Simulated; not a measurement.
## MnI2 (1T sheet): Hubbard U and Hund's J by constrained RPA

Wanted: the parameters of a Hubbard-Kanamori model for MnI2 (1T sheet).

Program: an electronic-structure code. Level of theory: non-magnetic LDA, then constrained RPA, plane waves, PAW. Results are calculated unless marked as measured.

**1. The structure**

The cell holds 3 atoms: 1 Mn and 2 I. Cell: a = 3.780 Å, b = 3.780 Å, c = 30.583 Å, α = 90.0°, β = 90.0°, γ = 120.0°. Vacuum lies along c.

The structure was relaxed with LDA. The structure was generated from a model, not taken from a measurement. The runs that relaxed it are not among those shown. The program's search for lower electronic states was switched off, so nothing shows that the state found is the lowest. Spin-orbit coupling is left out unless a step names it. The default PAW set here is soft_2. Its files were made with PBE. The Coulomb interaction is cut off across the vacuum.

**2. LDA bands and orbital weights**

This step: DFT, LDA, plane waves, PAW.

input.yaml

```yaml
crystal:
  lattice:
    - [0.0, 2.6729483, 2.6729483]
    - [2.6729483, -2.6729483, 0.0]
    - [17.65698339, 17.65698339, -17.65698339]
  atoms:
    - { symbol: Mn, position: [0.0, 0.0, 0.3170311585] }
    - { symbol: I, position: [0.3333333333, 0.6666666667, 0.362400398] }
    - { symbol: I, position: [0.6666666667, 0.3333333333, 0.2716619189] }
  periodic: [true, true, false]
kpoints:
  mp_grid: { grid: [6, 6, 1] }
  band_path:
    path:
      - [0.0, 0.0, 0.0]
      - [0.5, 0.0, 0.0]
      - [0.33333333, 0.33333333, 0.0]
      - [0.0, 0.0, 0.0]
    npoints: 10
hamiltonian:
  xc: lda
scf:
  occupations: { method: gaussian, width: 0.08 }
  n_extra_bands: 19
  max_iter: 150
  lower_state_search: "off"
output:
  eigenvalues: true
  forces: true
  stress: true
  fatbands: true
  write_density: true
  write_potential: true
  elf: true
  volumetric_format: npy
```

Started as:

```sh
$ dft run input.yaml --threads 4 --pin off --max-ram 14745MiB --backend cpu --events-out ev --progress --plain --runs-dir out
```

Numbers of over 12 decimals in the logs are rounded to 6 here.

The log of the run:

```text
scf.n_extra_bands = 19 over 25 filled bands (N_el = 49.0): the run solves 44 bands
Engine: dft, aarch64-unknown-linux-gnu
Pseudopotentials: kind: paw
Pseudopotential: Mn, paw, valence charge 15, recommended cutoff 420 eV (normal), Mn.paw
Pseudopotential: I, paw, valence charge 17, recommended cutoff 420 eV (normal), I.paw
Functional definition: SPW92
  exchange = slater_x
  correlation = pw_c
Crystal: 3 atoms, lattice volume = 378.459 Å³
Basis set: ecut = 420 eV, 7375 PW (Γ)
Bands: 44, of which v1, the nominal top of the filled ones, is band 25 counted from 1 (24 counted from 0)
Symmetry: 12 space group operations
Space group: P-3m1 (ITA 164), of the structure as read, at distance tolerance 7.2e-5 Å
k-points: 7 of 36
Non-local potential: Mn, projectors of the file, l = 0: 3, l = 1: 2, l = 2: 3, l = 3: 1
Non-local potential: I, projectors of the file, l = 0: 2, l = 1: 2, l = 2: 2, l = 3: 2
PAW form: soft (Blöchl's): semilocal exchange-correlation on the pseudo side does not see the compensation charge
PAW frozen core: Mn, regenerated for the run's functional, and the local potential with it (the file was generated under x = pbe(κ = 0.804, μ = 0.219515), c = pbe(β = 0.066725))
PAW frozen core: I, regenerated for the run's functional, and the local potential with it (the file was generated under x = pbe(κ = 0.804, μ = 0.219515), c = pbe(β = 0.066725))
PAW one-centre angular grid: Mn, 590 points (default); XC on 64 Gauss nodes
PAW one-centre angular grid: I, 590 points (default); XC on 64 Gauss nodes
Initial density: superposition of atomic densities (neutral atoms: chi_scale 0, normalization atom), corrected by the library's trained network
Initial wavefunctions: pseudopotential atomic-orbital guess
Functional: x = slater, c = lda
SCF iter   1: F=—  HF=-18552.465794 eV  |F-HF|=—  |Δ(HF+E_count)|=         —  Δρ=1.10e-2  dr2=1.26e-1  ethr=1.77e-3  ⟨swp⟩=12.4  Hψ=2150  notcnv=0  defer=57
preconditioner: auto → LDOS  [insulator: Δε(μ)=0.092 eV  Ē_g=11.784 eV  σ=0.080 eV  W_gap=0.58  n_scr=36 (ndim 8)  ℏωp=8.7 eV  f_vac=0.778  D(μ)=7.57/eV (n_scr^D=18)  ε∞_Penn≈1.6  β→1.0]
SCF iter   2: F=—  HF=-18552.613326 eV  |F-HF|=—  |Δ(HF+E_count)|=   1.48e-1  Δρ=2.53e-2  dr2=6.81e-1  ethr=2.58e-4  ⟨swp⟩=3.0  Hψ=641  notcnv=0  defer=90  recentre
SCF iter   3: F=—  HF=-18552.432785 eV  |F-HF|=—  |Δ(HF+E_count)|=   1.81e-1  Δρ=2.77e-3  dr2=1.11e-2  ethr=2.58e-4  ⟨swp⟩=2.4  Hψ=447  notcnv=0  defer=90
SCF iter   4: F=—  HF=-18552.430858 eV  |F-HF|=—  |Δ(HF+E_count)|=   1.93e-3  Δρ=6.83e-4  dr2=2.60e-3  ethr=2.26e-5  ⟨swp⟩=3.1  Hψ=527  notcnv=0  defer=90
SCF iter   5: F=—  HF=-18552.430779 eV  |F-HF|=—  |Δ(HF+E_count)|=   7.94e-5  Δρ=6.26e-4  dr2=1.72e-3  ethr=5.31e-6  ⟨swp⟩=3.4  Hψ=385  notcnv=0  defer=90
SCF iter   6: F=—  HF=-18552.430702 eV  |F-HF|=—  |Δ(HF+E_count)|=   7.71e-5  Δρ=4.07e-4  dr2=8.25e-4  ethr=3.52e-6  ⟨swp⟩=1.3  Hψ=229  notcnv=0  defer=90
SCF iter   7: F=—  HF=-18552.430738 eV  |F-HF|=—  |Δ(HF+E_count)|=   3.60e-5  Δρ=2.58e-4  dr2=1.10e-4  ethr=1.68e-6  ⟨swp⟩=2.6  Hψ=295  notcnv=0  defer=90
SCF iter   8: F=—  HF=-18552.430725 eV  |F-HF|=—  |Δ(HF+E_count)|=   1.29e-5  Δρ=4.85e-5  dr2=9.36e-6  ethr=2.25e-7  ⟨swp⟩=3.0  Hψ=321  notcnv=0  defer=90
SCF iter   9: F=—  HF=-18552.430802 eV  |F-HF|=—  |Δ(HF+E_count)|=   7.73e-5  Δρ=9.73e-6  dr2=3.61e-7  ethr=1.91e-8  ⟨swp⟩=3.4  Hψ=510  notcnv=0  defer=90
SCF iter  10: F=—  HF=-18552.430802 eV  |F-HF|=—  |Δ(HF+E_count)|=  3.53e-10  Δρ=6.68e-6  dr2=1.96e-7  ethr=2.04e-10  ⟨swp⟩=33.6  Hψ=3846  notcnv=0
SCF iter  11: F=-18552.430802 eV  HF=-18552.430802 eV  |F-HF|=3.90e-9  |Δ(HF+E_count)|=   1.28e-8  Δρ=1.79e-6  dr2=7.14e-9  ethr=2.04e-10  ⟨swp⟩=13.6  Hψ=2066  notcnv=0
SCF 1 converged in 11 iterations: F = -18552.430802 eV  dr2 = 7.14e-9
  greatest PAW one-centre occupation: 1.001 electrons in one spin orbital (limit 2), on the Mn atom at site 0 (counted from 0), in its partial waves of l = 1
NSCF: frozen V_eff on 31 k-points
WARN: The output density's exchange-correlation potential varies sharply where the density is thin. Do not read a vacuum level from v_tot or v_xc, or from such a field of the output density. On a cell that repeats whose density bears no net charge and no dipole along the vacuum's axis use v_es (v_loc + v_h of the components); under efield.dipole_correction with no amplitude use v_es + v_field, which holds any externa [...]
SCF converged after 11 iterations
Free energy (F): -18552.430802 eV
Harris-Foulkes:  -18552.430802 eV  (|F-HF|=3.90e-9)
Internal energy: -18552.387142 eV  (E = F + TS)
E sigma→0 (E₀):  -18552.408972 eV
Entropy (-TS):   -0.043661 eV (-14.554 meV/atom)
Fermi energy:    -4.330508 eV
--- Per-component energies (eV) ---
  E_band       = -1678.243822
  E_kinetic    = 693.992492
  E_local      = -114389.008300  (includes V_loc(G=0)·N_el)
  E_nonlocal   = 77.657742
  E_hartree    = 56743.892005
  E_xc         = -369.493774
  E_vxc        = -405.249950  (∫ρ·V_xc dr)
  E_paw        = -10565.299014  (= ΣΔE_a)
  E_vpaw       = -1143.435103  (= ΣTr[D̂ρ^β])
  E_aug_tail   = 0.000130  (compensation charges beyond the density's cutoff)
  E_ewald      = 49253.925194
  E_core_change = 1.946383  (= ΣΔE_core)
  E_smearing   = -0.043661  (= −TS)
  E_closure    = -0.000000  (closes the sum)
  Σ components = -18552.430802   (vs F -18552.430802, Δ=0.00e0)
--- Forces (eV/Å), atoms counted from 1 ---
  atom   1  Mn     0.00000000     0.00000000     0.00000000
  atom   2  I     -0.00201866    -0.00201866     0.00201866
  atom   3  I      0.00201866     0.00201866    -0.00201866
  max |Σ_I F_I| component: 0.00e0 eV/Å
--- 2D stress c σ (N/m, compression-positive) ---
       -0.022138       0.011069      -0.011069
        0.011069      -0.022138      -0.011069
       -0.011069      -0.011069      -0.022138
  P = ½ c Tr σ = -0.0332 N/m
--- Band table (eV; the first three rows and the last of 7) ---
  k-point 0: bands = [... 21 lower, -5.8165, -5.0462, -5.0462, -4.5969, -2.5552, -2.5552, -0.9528 (-0.9531°), -0.6573 (-0.6578°), ... 15 higher]
  k-point 1: bands = [... 21 lower, -6.4306, -4.9757, -4.5264, -4.3060, -3.3999, -2.8322, -0.4298 (-0.4303°), -0.1792 (-0.1809°), ... 15 higher]
  k-point 2: bands = [... 21 lower, -6.9510, -5.1200, -4.4199, -4.3195, -3.2222, -2.8873, -0.8314, 0.4917 (0.4917°), ... 15 higher]
  k-point 6: bands = [... 21 lower, -7.7262, -4.8769, -4.3179, -4.3179, -3.3783, -3.3783, 0.2061, 1.5335, ... 15 higher]
  ° read free of the cell's end (the report's vacuum.weakly_bound_levels)
  °? not known for the slab's own: over its row's bound_up_to_ev there, or no deeper under its free states than its continued_xc_part_ev in size
```

Elapsed: 9.3 s, on 4 threads of Arm Neoverse V2, shared host; peak memory 0.76 GiB.

The electronic bands at the labelled points (eV, zero at the Fermi level):

```tsv
point	band 22	band 23	band 24	band 25	band 26	band 27	band 28	band 29
Γ	-1.49	-0.72	-0.72	-0.27	1.78	1.78	3.38	3.67
halfway	-2.22	-0.72	-0.07	0.07	0.85	1.41	3.89	4.54
M	-3.45	-0.85	-0.18	-0.17	1.50	1.53	3.37	4.33
halfway	-3.35	-0.57	-0.11	-0.10	1.00	1.34	4.14	5.33
K	-3.40	-0.55	0.01	0.01	0.95	0.95	4.54	5.86
halfway	-2.30	-0.49	-0.08	0.03	0.83	1.14	4.50	4.61
Γ	-1.49	-0.72	-0.72	-0.27	1.78	1.78	3.38	3.67
```

Of the projections kept (Mn 3d, I 5p), the largest for each band there; the rest of the weight can lie on other orbitals:

```tsv
point	band 22	band 23	band 24	band 25	band 26	band 27	band 28	band 29
Γ	I 5p 0.99	Mn 3d 0.96	Mn 3d 0.96	Mn 3d 0.85	Mn 3d 0.55	Mn 3d 0.55	I 5p 0.03	-
M	I 5p 0.98	Mn 3d 0.85	Mn 3d 0.92	Mn 3d 0.98	Mn 3d 0.63	Mn 3d 0.59	I 5p 0.16	I 5p 0.01
K	I 5p 0.75	Mn 3d 0.95	Mn 3d 0.90	Mn 3d 0.90	Mn 3d 0.67	Mn 3d 0.67	I 5p 0.15	Mn 3d 0.03
Γ	I 5p 0.99	Mn 3d 0.96	Mn 3d 0.96	Mn 3d 0.85	Mn 3d 0.55	Mn 3d 0.55	I 5p 0.03	-
```

ELF in the ca plane at fractional y = 0.000, with atoms of Mn within 0.2 Å of it. It is the smooth field of the valence electrons, not physical close to the nuclei.

Ten even steps from '0' (0.00) to '9' (0.86), each cell a mean:
```
00000000000000000001224896221100000000000000
00000000000000000123322442233210000000000000
00000000000000012456653222466543100000000000
00000000000000125677775224677775310000000000
00000000000000146887765224677887521000000000
00000000000000135787775224677776420000000000
00000000000000013567764223577764210000000000
00000000000000001234532222245431000000000000
00000000000000000012213674222100000000000000
00000000000000000001126997321000000000000000
```
Columns run along c (16.0 Å, from fractional 0.03 to 0.56 of the cell), rows up along a (3.8 Å). Atoms in or near the plane, at fractional coordinates: Mn at (0.32, 0.00).

Electrostatic potential energy in the ca plane at fractional y = 0.000, with atoms of Mn within 0.2 Å of it. With pseudopotentials it is smooth inside the atoms' cores, unlike the true potential.

Values in eV, 6 rows by 16 columns, each cell a mean:
```
  0   0   0   0   0   0  -1  -5 -27 -19  -2   0   0   0   0   0
  0   0   0   0   0   0  -2  -5 -10  -7  -4  -1   0   0   0   0
  0   0   0   0   0   0  -4 -11  -4  -7 -10  -2   0   0   0   0
  0   0   0   0   0   0  -4  -9  -4  -6  -8  -2   0   0   0   0
  0   0   0   0   0   0  -1  -4 -16 -11  -3  -1   0   0   0   0
  0   0   0   0   0   0  -1  -5 -28 -21  -2   0   0   0   0   0
```
Columns run along c (16.0 Å, from fractional 0.03 to 0.56 of the cell; values clipped at the 3rd and 97th percentile), rows up along a (3.8 Å). Atoms in or near the plane, at fractional coordinates: Mn at (0.32, 0.00).

**3. Constrained RPA: Mn t2g, bands v3 to v1, 6×6×1 mesh, medium accuracy**

Constrained RPA screens the interaction with every transition except those inside the target bands, which a later many-body model would treat itself.

This step: constrained RPA on LDA, plane waves, PAW.

input.yaml, the sections that differ from step 2:

```yaml
kpoints:
  mp_grid: { grid: [6, 6, 1] }
output:
  crpa:
    kmesh: [6, 6, 1]
    target_bands: [v3, v1]
    projections: [{ species: Mn, l: d, shell: 3, orbitals: [dxz, dyz, dxy] }]
  local_orbitals:
    kmesh: [12, 12, 1]
    orbitals: [{ species: Mn, l: d, shell: 3, orbitals: [dxz, dyz, dxy] }]
    window: { bands: [v3, v1] }
    seedname: lo
# crystal, hamiltonian, scf: as in step 2
```

The log of the run:

```text
[...]
Crystal: 3 atoms, lattice volume = 378.459 Å³
Basis set: ecut = 420 eV, 7375 PW (Γ)
Bands: 44, of which v1, the nominal top of the filled ones, is band 25 counted from 1 (24 counted from 0)
Symmetry: 12 space group operations
[...]
k-points: 7 of 36
[...]
SCF iter   1: F=—  HF=-18552.465857 eV  |F-HF|=—  |Δ(HF+E_count)|=         —  Δρ=1.10e-2  dr2=1.26e-1  ethr=1.77e-3  ⟨swp⟩=12.4  Hψ=2150  notcnv=0  defer=57
[...]
SCF iter  11: F=-18552.430802 eV  HF=-18552.430802 eV  |F-HF|=4.57e-9  |Δ(HF+E_count)|=   1.31e-8  Δρ=1.80e-6  dr2=7.83e-9  ethr=2.04e-10  ⟨swp⟩=4.1  Hψ=886  notcnv=0
SCF 1 converged in 11 iterations: F = -18552.430802 eV  dr2 = 7.83e-9
[...]
NSCF: frozen V_eff on 22 k-points
[...]
cRPA screening: q 1/36
cRPA screening: q 2/36
cRPA screening: q 8/36 (q-point 3)
cRPA screening: q 14/36 (q-point 4)
cRPA screening: q 17/36 (q-point 8)
cRPA screening: q 23/36 (q-point 9)
cRPA screening: q 35/36 (q-point 15)
SCF converged after 11 iterations
Free energy (F): -18552.430802 eV
[...]
Internal energy: -18552.387142 eV  (E = F + TS)
E sigma→0 (E₀):  -18552.408972 eV
Entropy (-TS):   -0.043661 eV (-14.554 meV/atom)
Fermi energy:    -4.330507 eV
[...]
--- Band table (eV; the first three rows and the last of 7) ---
  k-point 0: bands = [... 21 lower, -5.8165, -5.0462, -5.0462, -4.5969, -2.5552, -2.5552, -0.9528, -0.6573, ... 15 higher]
  k-point 1: bands = [... 21 lower, -6.4306, -4.9757, -4.5264, -4.3060, -3.3999, -2.8322, -0.4298, -0.1792, ... 15 higher]
  k-point 2: bands = [... 21 lower, -6.9511, -5.1200, -4.4199, -4.3195, -3.2222, -2.8873, -0.8314, 0.4917, ... 15 higher]
  k-point 6: bands = [... 21 lower, -7.7262, -4.8768, -4.3179, -4.3179, -3.3783, -3.3783, 0.2061, 1.5335, ... 15 higher]
  the weakly bound empty levels are not read free of the cell's end (no_gap_told)
--- cRPA (band scheme, projected local orbitals): target bands 23..25 (1-based), 3 Wannier function(s), 6×6×1 mesh, 50 bands' worth read of 55 solved, ecut_chi 136.0 eV, v(q+G=0) probe_charge, pair densities all_electron ---
  χ-basis size per q: N_G = 1342..1415
  window electrons = 5.0000, filled by tetrahedron_uncorrected; constrained ε̄⁻¹(q = 0, 0) head = 0.510925; min gauge Gram eig = 0.7285
  Kanamori averages over each shell's own Wannier functions (sites counted from 0, functions from 1):
    Site 0, 3D, 3 of 5 d orbitals (Wannier functions 1, 2, 3; wannier90's mr 2, 3, 5):
      screened: U = 2.3437 eV, U' = 1.5962 eV, J = 0.3518 eV
      screened, to within: U = 3.6e-3 eV, U' = 3.6e-3 eV, J = 7.2e-4 eV
      bare: V = 15.8902 eV, V' = 14.7541 eV, J = 0.5433 eV
  Hermiticity witness max|P − P†| over intra, direct and exchange elements: 5.33e-15 eV (screened), 3.02e-17 eV (bare)
  Reality witness max|Im| over intra, direct and exchange elements: 7.26e-17 eV (screened), 7.29e-17 eV (bare)
```

Run time: 4.9 min. Hardware: 4 threads; peak memory 2.1 GiB.

Numbers from this step:

- U: 2.344 eV
- U prime (inter-orbital): 1.596 eV
- J: 0.3518 eV
- bare V: 15.89 eV
- bare J: 0.5433 eV
- stated bound on U: 0.003535 eV
- U over bare V: 0.1475
- electrons in the window: 5.000
- head of the constrained inverse dielectric matrix: 0.5109
- least eigenvalue of the projection's overlap: 0.7285
- target functions: 3
- bands in the sums: 50
- r.m.s. miss of the model bands: 0.002878 eV
- width of the target bands: 0.9250 eV
- weight of the projected orbitals in the window: 0.8910

On the Mn t2g shell, screening brings the on-site interaction from 15.9 eV down to U = 2.34 eV.

Kanamori averages over each shell's functions. Crpa shells, by row:

```tsv
site	element	shell	orbitals	U (eV)	U' (eV)	J (eV)	bare V (eV)	bare V' (eV)	bare J (eV)	bound on U (eV)
1	Mn	3D	3	2.344	1.596	0.3518	15.89	14.75	0.5433	0.003535
```

Density-density elements U_iijj, eV. U matrix, by row:

```tsv
orbital	Mn1 dxz	Mn1 dyz	Mn1 dxy
Mn1 dxz	2.344	1.596	1.596
Mn1 dyz	1.596	2.344	1.596
Mn1 dxy	1.596	1.596	2.344
```

Exchange elements U_ijji, eV. J matrix, by row:

```tsv
orbital	Mn1 dxz	Mn1 dyz	Mn1 dxy
Mn1 dxz	-	0.352	0.352
Mn1 dyz	0.352	-	0.352
Mn1 dxy	0.352	0.352	-
```

Projected local orbitals of the target window. The electronic bands at the labelled points (eV, zero at the Fermi level; # counts the bands kept):

```tsv
point	#1	#2	#3
Γ	-0.72	-0.72	-0.27
halfway	-0.72	-0.07	0.07
M	-0.85	-0.18	-0.17
halfway	-0.57	-0.11	-0.10
K	-0.55	0.01	0.01
halfway	-0.49	-0.08	0.03
Γ	-0.72	-0.72	-0.27
```

The same for Kohn-Sham, solved directly:

```tsv
point	#1	#2	#3
Γ	-0.72	-0.72	-0.27
M	-0.85	-0.18	-0.17
K	-0.55	0.01	0.01
Γ	-0.72	-0.72	-0.27
```

The first set of electronic bands as a text plot (rows in eV):

```
    0.1 |       ******                                ***
    0.0 |     **                      *********     **   **
    0.0 |             **             ****      *****
   -0.1 |         ****              **     **              **
   -0.1 |   **        ****         **             ****
   -0.1 |       **      **      ***          **       ***
   -0.2 |                 ********             ***
   -0.2 | **                                                 ***
   -0.2 |*    **                                         **     *
   -0.3 |
   -0.3 |
   -0.4 |
   -0.4 |   **                                             **
   -0.4 |                                      *****
   -0.5 |                                    **     **
   -0.5 |                            ***   **         *****
   -0.6 |                          **   ***                **
   -0.6 |   **                    *
   -0.6 | **  **                                             ***
   -0.7 | **    **              **
   -0.7 |*        **                                            *
   -0.8 |           **         *
   -0.8 |             **
   -0.8 |               *******
         Γ                   M           K                      Γ
```

Onsite levels, by row:

```tsv
orbital	level less Fermi level (eV)
Mn1 dxz	-0.2615
Mn1 dyz	-0.2615
Mn1 dxy	-0.2615
```

Largest distinct elements between sites. Hoppings, by row:

```tsv
from	to	cell	distance (Å)	t (eV)
Mn1 dyz	Mn1 dyz	-1 0 0	3.78	-0.1117
Mn1 dyz	Mn1 dyz	-2 0 0	7.56	-0.0831
Mn1 dxy	Mn1 dyz	-1 -1 0	3.78	-0.0588
Mn1 dxz	Mn1 dxz	0 -1 0	3.78	0.0459
Mn1 dxz	Mn1 dyz	2 1 0	6.547	-0.0372
Mn1 dxz	Mn1 dxz	3 3 0	11.34	-0.0153
Mn1 dxz	Mn1 dxy	0 1 0	3.78	-0.0143
Mn1 dxz	Mn1 dxy	0 2 0	7.56	-0.0086
Mn1 dxz	Mn1 dxz	-4 -4 0	15.12	-0.0082
Mn1 dxy	Mn1 dxz	1 -2 0	10	-0.008
Mn1 dxz	Mn1 dyz	3 2 0	10	-0.0059
Mn1 dxz	Mn1 dyz	0 3 0	11.34	-0.0042
```

(Continued in part 2 of 2.)

[Paths, hosts, dates, memory and timing lines, banners, echoed tables and standing remarks are left out of the program output.]

[Logs are printed without paths, hosts, clocks, repeated set-up lines and the standing remarks that a program may print on its own settings, such as how far it seeks lower states.]

[Runs of the session that timed out or met a known fault of the program may be left out.]

[Hosts, paths, dates, database ids (printed as entryN), source tags and the programs' standing remarks are cut or masked in the printed files.]
